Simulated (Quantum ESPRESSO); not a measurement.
# AlGaN2 ([0001] superlattice of 3 + 3 bilayers, cell built by hand): band edges, effective masses and transport, part 3 of 7

Aim: where do the bands of AlGaN2 ([0001] superlattice of 3 + 3 bilayers, cell built by hand) have their extrema, how heavy are electrons and holes, and what Seebeck coefficient follows?

Quantum ESPRESSO 7.5; DFT PBEsol, scalar-relativistic, plane waves, GBRV ultrasoft pseudopotentials.

So far, gap on the ground-state mesh (eV): step 2 (a first look on a coarse mesh) 2.63; step 3 (relaxing the structure) 2.57. The relaxed cell has a = 3.148, c = 15.273 Å (conventional setting).

The structure was built from a prototype and need not be the compound's stable phase.

**4. Ground state**

The self-consistent density of the unstrained cell, on which its band runs build.

File scf.in:

```
&control
   calculation = 'scf'
   prefix = 'x'
   outdir = './tmp'
   pseudo_dir = './pseudo'
   tprnfor = .true.
   tstress = .true.
/
&system
   ibrav = 0
   nat = 12
   ntyp = 3
   ecutwfc = 45.0
   ecutrho = 270.0
   occupations = 'fixed'
   nbnd = 50
/
&electrons
   conv_thr = 1.0d-12
   mixing_beta = 0.7
   electron_maxstep = 100
/
ATOMIC_SPECIES
 Ga     69.7230  Ga.upf
 Al     26.9815  Al.upf
 N      14.0070  N.upf
CELL_PARAMETERS angstrom
     3.147658776    0.000000000    0.000000000
    -1.573829388    2.725952463    0.000000000
     0.000000000    0.000000000   15.273368011
ATOMIC_POSITIONS crystal
 Ga     0.333333333   0.666666667  -0.004385353
 Ga     0.666666667   0.333333333   0.166131537
 Ga     0.333333333   0.666666667   0.336929930
 Al     0.666666667   0.333333333   0.503253490
 Al     0.333333333   0.666666667   0.665886182
 Al     0.666666667   0.333333333   0.828293115
 N      0.333333333   0.666666667   0.123793206
 N      0.666666667   0.333333333   0.294358840
 N      0.333333333   0.666666667   0.465510708
 N      0.666666667   0.333333333   0.627535432
 N      0.333333333   0.666666667   0.790095267
 N      0.666666667   0.333333333   0.952597647
K_POINTS automatic
 9 9 2 0 0 0
```

On the command line:

```sh
$ OMP_NUM_THREADS=1 mpirun -n 4 pw.x -nk 4 -in scf.in > scf.out
```

Output:

```text
[banner, memory and clock lines left out]
Program PWSCF v.7.5

     Message from routine setup:
     using ibrav=0 with symmetry is DISCOURAGED, use correct ibrav instead

     G-vector sticks info

     bravais-lattice index     =            0
     lattice parameter (alat)  =       5.9482  a.u.
     unit-cell volume          =     884.3768 (a.u.)^3
     number of atoms/cell      =           12
     number of atomic types    =            3
     number of electrons       =        96.00
     number of Kohn-Sham states=           50
     kinetic-energy cutoff     =      45.0000  Ry
     charge density cutoff     =     270.0000  Ry
     scf convergence threshold =      1.0E-12
     mixing beta               =       0.7000
     number of iterations used =            8  plain     mixing
     Exchange-correlation= SLA  PW   PSX  PSC
                           (   1   4  10   8   0   0   0)

     celldm(1)=   5.948213  celldm(2)=   0.000000  celldm(3)=   0.000000
     celldm(4)=   0.000000  celldm(5)=   0.000000  celldm(6)=   0.000000

     crystal axes: (cart. coord. in units of alat)
               a(1) = (   1.000000   0.000000   0.000000 )
               a(2) = (  -0.500000   0.866025   0.000000 )
               a(3) = (   0.000000   0.000000   4.852295 )

     reciprocal axes: (cart. coord. in units 2 pi/alat)
               b(1) = (  1.000000  0.577350 -0.000000 )
               b(2) = (  0.000000  1.154701  0.000000 )
               b(3) = (  0.000000 -0.000000  0.206088 )

     PseudoPot. # 1 for Ga read from file:
     ./pseudo/Ga.upf
     Pseudo is Ultrasoft + core correction, Zval = 19.0
     Using radial grid of  871 points,  6 beta functions with:
                l(1) =   0
                l(2) =   0
                l(3) =   1
                l(4) =   1
                l(5) =   2
                l(6) =   2
     Q(r) pseudized with  8 coefficients,  rinner =    1.250   1.250   1.250
                                                       1.250   1.250

     PseudoPot. # 2 for Al read from file:
     ./pseudo/Al.upf
     Pseudo is Ultrasoft + core correction, Zval =  3.0
     Using radial grid of  893 points,  3 beta functions with:
                l(1) =   0
                l(2) =   1
                l(3) =   2
     Q(r) pseudized with  8 coefficients,  rinner =    0.900   0.900   0.900
                                                       0.900   0.900

     PseudoPot. # 3 for N  read from file:
     ./pseudo/N.upf
     Pseudo is Ultrasoft + core correction, Zval =  5.0
     Using radial grid of  729 points,  4 beta functions with:
                l(1) =   0
                l(2) =   0
                l(3) =   1
                l(4) =   1
     Q(r) pseudized with  8 coefficients,  rinner =    0.900   0.900   0.900

     atomic species   valence    mass     pseudopotential
     Ga               19.00    69.72300     Ga( 1.00)
     Al                3.00    26.98150     Al( 1.00)
     N                 5.00    14.00700     N ( 1.00)

      6 Sym. Ops. (no inversion) found

   Cartesian axes

     site n.     atom                  positions (alat units)
         1        Ga     tau(   1) = (  -0.0000000   0.5773503  -0.0212790  )
         2        Ga     tau(   2) = (   0.5000000   0.2886751   0.8061192  )
         3        Ga     tau(   3) = (  -0.0000000   0.5773503   1.6348833  )
         4        Al     tau(   4) = (   0.5000000   0.2886751   2.4419342  )
         5        Al     tau(   5) = (  -0.0000000   0.5773503   3.2310760  )
         6        Al     tau(   6) = (   0.5000000   0.2886751   4.0191223  )
         7        N      tau(   7) = (  -0.0000000   0.5773503   0.6006811  )
         8        N      tau(   8) = (   0.5000000   0.2886751   1.4283158  )
         9        N      tau(   9) = (  -0.0000000   0.5773503   2.2587951  )
        10        N      tau(  10) = (   0.5000000   0.2886751   3.0449869  )
        11        N      tau(  11) = (  -0.0000000   0.5773503   3.8337751  )
        12        N      tau(  12) = (   0.5000000   0.2886751   4.6222845  )

     number of k points=    24
                       cart. coord. in units 2pi/alat
        k(    1) = (   0.0000000   0.0000000   0.0000000), wk =   0.0123457
        k(    2) = (   0.0000000   0.0000000  -0.1030440), wk =   0.0123457
        k(    3) = (   0.0000000   0.1283001   0.0000000), wk =   0.0740741
        k(    4) = (   0.0000000   0.1283001  -0.1030440), wk =   0.0740741
        k(    5) = (   0.0000000   0.2566001   0.0000000), wk =   0.0740741
        k(    6) = (   0.0000000   0.2566001  -0.1030440), wk =   0.0740741
        k(    7) = (   0.0000000   0.3849002   0.0000000), wk =   0.0740741
        k(    8) = (   0.0000000   0.3849002  -0.1030440), wk =   0.0740741
        k(    9) = (   0.0000000   0.5132002   0.0000000), wk =   0.0740741
        k(   10) = (   0.0000000   0.5132002  -0.1030440), wk =   0.0740741
        k(   11) = (   0.1111111   0.1924501   0.0000000), wk =   0.0740741
        k(   12) = (   0.1111111   0.1924501  -0.1030440), wk =   0.0740741
        k(   13) = (   0.1111111   0.3207501   0.0000000), wk =   0.1481481
        k(   14) = (   0.1111111   0.3207501  -0.1030440), wk =   0.1481481
        k(   15) = (   0.1111111   0.4490502   0.0000000), wk =   0.1481481
        k(   16) = (   0.1111111   0.4490502  -0.1030440), wk =   0.1481481
        k(   17) = (   0.1111111   0.5773503   0.0000000), wk =   0.0740741
        k(   18) = (   0.1111111   0.5773503  -0.1030440), wk =   0.0740741
        k(   19) = (   0.2222222   0.3849002   0.0000000), wk =   0.0740741
        k(   20) = (   0.2222222   0.3849002  -0.1030440), wk =   0.0740741
        k(   21) = (   0.2222222   0.5132002   0.0000000), wk =   0.1481481
        k(   22) = (   0.2222222   0.5132002  -0.1030440), wk =   0.1481481
        k(   23) = (   0.3333333   0.5773503   0.0000000), wk =   0.0246914
        k(   24) = (   0.3333333   0.5773503  -0.1030440), wk =   0.0246914

     Dense  grid:    66247 G-vectors     FFT dimensions: (  32,  32, 160)

     Smooth grid:    36063 G-vectors     FFT dimensions: (  25,  25, 125)

     Initial potential from superposition of free atoms

     starting charge      92.9929, renormalised to      96.0000
     Starting wfcs are   72 randomized atomic wfcs

     per-process dynamical memory:    78.9 Mb

     Self-consistent Calculation

     iteration #  1     ecut=    45.00 Ry     beta= 0.70
     Davidson diagonalization with overlap
     ethr =  1.00E-02,  avg # of iterations =  4.5

     total energy              =   -1133.54217669 Ry
     estimated scf accuracy    <     293.06940386 Ry

[...]
Davidson diagonalization with overlap
     ethr =  3.57E-11,  avg # of iterations =  3.3

     total energy              =   -1386.41839431 Ry
     estimated scf accuracy    <          4.8E-09 Ry

     iteration # 24     ecut=    45.00 Ry     beta= 0.70
     Davidson diagonalization with overlap
     ethr =  5.05E-12,  avg # of iterations =  3.1

     total energy              =   -1386.41839431 Ry
     estimated scf accuracy    <          1.2E-09 Ry

     iteration # 25     ecut=    45.00 Ry     beta= 0.70
     Davidson diagonalization with overlap
     ethr =  1.23E-12,  avg # of iterations =  3.0

     total energy              =   -1386.41839431 Ry
     estimated scf accuracy    <          1.3E-10 Ry

     iteration # 26     ecut=    45.00 Ry     beta= 0.70
     Davidson diagonalization with overlap
     ethr =  1.37E-13,  avg # of iterations =  3.8

     total energy              =   -1386.41839431 Ry
     estimated scf accuracy    <          3.3E-11 Ry

     iteration # 27     ecut=    45.00 Ry     beta= 0.70
     Davidson diagonalization with overlap
     ethr =  1.00E-13,  avg # of iterations =  2.0

     total energy              =   -1386.41839431 Ry
     estimated scf accuracy    <          5.9E-12 Ry

     iteration # 28     ecut=    45.00 Ry     beta= 0.70
     Davidson diagonalization with overlap
     ethr =  1.00E-13,  avg # of iterations =  1.2

     total energy              =   -1386.41839431 Ry
     estimated scf accuracy    <          3.2E-12 Ry

     iteration # 29     ecut=    45.00 Ry     beta= 0.70
     Davidson diagonalization with overlap
     ethr =  1.00E-13,  avg # of iterations =  1.0

     End of self-consistent calculation

          k = 0.0000 0.0000 0.0000 (  4537 PWs)   bands (ev):

   -83.3167 -83.3111 -83.3111 -83.1932 -83.1867 -83.1867 -83.0835 -83.0804
   -83.0804  -6.7442  -6.3306  -6.2342  -5.8590  -5.4518  -4.6910  -4.2025
    -4.2025  -4.0785  -4.0785  -4.0081  -3.9551  -3.9551  -3.9109  -3.9109
    -3.7738  -3.7738  -3.6599  -3.6599  -3.6056  -2.8813   2.2826   3.9058
     4.0114   6.8649   6.8995   7.7811   7.7811   8.0511   8.0511   8.3097
     8.3097   8.5463   8.5463   8.8881   8.8881   8.9968   9.2349   9.2349
    11.8015  13.3193

          k = 0.0000 0.0000-0.1030 (  4502 PWs)   bands (ev):

   -83.3166 -83.3110 -83.3110 -83.1930 -83.1866 -83.1866 -83.0833 -83.0803
   -83.0803  -6.7278  -6.4429  -6.0429  -5.9549  -5.4541  -4.6944  -4.2025
    -4.2025  -4.0785  -4.0785  -4.0298  -3.9551  -3.9551  -3.9109  -3.9109
    -3.7738  -3.7738  -3.6599  -3.6599  -3.5414  -2.9226   2.4981   3.1001
     5.1939   5.5548   7.7829   7.7829   8.0413   8.0413   8.0429   8.3330
     8.3330   8.5029   8.5251   8.5251   8.8952   8.8952   9.2335   9.2335
    12.1077  12.7948

          k = 0.0000 0.1283 0.0000 (  4523 PWs)   bands (ev):

   -83.3166 -83.3113 -83.3110 -83.1931 -83.1869 -83.1866 -83.0834 -83.0806
   -83.0803  -6.6154  -6.2196  -6.1067  -5.7954  -5.3585  -4.6047  -4.1790
    -4.1785  -4.0678  -4.0545  -3.9949  -3.9386  -3.9306  -3.9120  -3.8921
    -3.7991  -3.7744  -3.6848  -3.6597  -3.5039  -2.7905   2.4629   3.9923
[...]
12.5446  13.7891

          k = 0.0000 0.1283-0.1030 (  4520 PWs)   bands (ev):

[...]
12.6958  13.3800

          k = 0.0000 0.2566 0.0000 (  4533 PWs)   bands (ev):

[...]
13.5604  14.2082

          k = 0.0000 0.2566-0.1030 (  4516 PWs)   bands (ev):

[...]
13.5358  14.1780

          k = 0.0000 0.3849 0.0000 (  4507 PWs)   bands (ev):

[...]
13.7053  13.8687

          k = 0.0000 0.3849-0.1030 (  4526 PWs)   bands (ev):

[...]
13.7972  14.1360

          k = 0.0000 0.5132 0.0000 (  4521 PWs)   bands (ev):

[...]
13.3675  13.4536

          k = 0.0000 0.5132-0.1030 (  4520 PWs)   bands (ev):

[...]
13.5811  13.7406

          k = 0.1111 0.1925 0.0000 (  4549 PWs)   bands (ev):

[...]
13.3958  14.2859

          k = 0.1111 0.1925-0.1030 (  4518 PWs)   bands (ev):

[...]
13.4165  14.1067

          k = 0.1111 0.3208 0.0000 (  4515 PWs)   bands (ev):

[...]
14.1400  14.4586

          k = 0.1111 0.3208-0.1030 (  4520 PWs)   bands (ev):

[...]
14.1352  14.6150

          k = 0.1111 0.4491 0.0000 (  4515 PWs)   bands (ev):

[...]
13.9601  14.0657

          k = 0.1111 0.4491-0.1030 (  4504 PWs)   bands (ev):

[...]
14.0942  14.3170

          k = 0.1111 0.5774 0.0000 (  4474 PWs)   bands (ev):

[...]
13.7529  13.8082

          k = 0.1111 0.5774-0.1030 (  4474 PWs)   bands (ev):

[...]
13.8763  14.1086

          k = 0.2222 0.3849 0.0000 (  4484 PWs)   bands (ev):

[...]
14.8257  14.8506

          k = 0.2222 0.3849-0.1030 (  4512 PWs)   bands (ev):

[...]
14.8544  14.8705

          k = 0.2222 0.5132 0.0000 (  4480 PWs)   bands (ev):

[...]
14.2097  14.7064

          k = 0.2222 0.5132-0.1030 (  4496 PWs)   bands (ev):

[...]
14.2794  14.6444

          k = 0.3333 0.5774 0.0000 (  4440 PWs)   bands (ev):

[...]
3.4148   3.8161   4.0393   4.3209   4.3619   4.4473   4.7385   5.5333
     5.5519   6.2032   6.2852   6.3689   7.3716   7.3923   7.5681   7.5841
    13.8878  15.2082

          k = 0.3333 0.5774-0.1030 (  4458 PWs)   bands (ev):

   -83.3166 -83.3117 -83.3116 -83.1931 -83.1874 -83.1873 -83.0834 -83.0810
   -83.0809  -5.7552  -5.6366  -5.3439  -4.7831  -4.1227  -4.0169  -3.9760
    -3.9296  -3.9231  -3.8987  -3.8806  -3.8359  -3.8185  -3.7785  -3.7404
    -3.7150  -3.6972  -3.2645  -2.0983  -2.0276  -1.9715   3.0658   3.2961
     3.5231   3.8759   4.0495   4.1529   4.3318   4.5801   4.8518   4.9291
     6.0913   6.1534   6.6396   6.7041   6.7318   6.7781   7.8086   7.8702
    14.1283  14.4727

     highest occupied, lowest unoccupied level (ev):     9.2349   11.8015

!    total energy              =   -1386.41839431 Ry
     estimated scf accuracy    <          1.4E-13 Ry

     The total energy is the sum of the following terms:
     one-electron contribution =   -2152.01089290 Ry
     hartree contribution      =    1126.68196119 Ry
     xc contribution           =    -189.80226353 Ry
     ewald contribution        =    -171.28719907 Ry

     convergence has been achieved in  29 iterations

     Forces acting on atoms (cartesian axes, Ry/au):

     atom    1 type  1   force =     0.00000000    0.00000000    0.00000965
     atom    2 type  1   force =     0.00000000    0.00000000    0.00000788
     atom    3 type  1   force =     0.00000000    0.00000000    0.00000981
     atom    4 type  2   force =     0.00000000   -0.00000000   -0.00000678
     atom    5 type  2   force =     0.00000000    0.00000000   -0.00001258
     atom    6 type  2   force =     0.00000000    0.00000000   -0.00000802
     atom    7 type  3   force =     0.00000000    0.00000000    0.00001120
     atom    8 type  3   force =     0.00000000   -0.00000000    0.00000785
     atom    9 type  3   force =     0.00000000   -0.00000000   -0.00000076
     atom   10 type  3   force =     0.00000000    0.00000000   -0.00000836
     atom   11 type  3   force =     0.00000000   -0.00000000   -0.00001230
     atom   12 type  3   force =     0.00000000    0.00000000    0.00000240

     Total force =     0.000031     Total SCF correction =     0.000002

     Computing stress (Cartesian axis) and pressure

          total   stress  (Ry/bohr**3)                   (kbar)     P=       -0.04
  -0.00000022  -0.00000000   0.00000000           -0.03       -0.00        0.00
   0.00000000  -0.00000022   0.00000000            0.00       -0.03        0.00
  -0.00000000  -0.00000000  -0.00000038           -0.00       -0.00       -0.06

     XML data file, charge density, pseudopotentials, collected wavefunctions
```

Elapsed: 3.1 min, on 4 MPI ranks of Arm Neoverse N1, shared host; peak memory 0.17 GiB.

At this level the gap is 2.57 eV on the k-mesh of the self-consistent run, which can miss the band edges.

(Part 3 of 7 ends here.)

[Launcher and loader lines and one remark on files are left out of these logs.]

[Logs are printed without paths, hosts, clocks, repeated set-up lines and the standing remarks that a program may print on its own settings, such as how far it seeks lower states.]

[Hosts, paths, dates, database ids (printed as entryN), source tags and the programs' standing remarks are cut or masked in the printed files.]
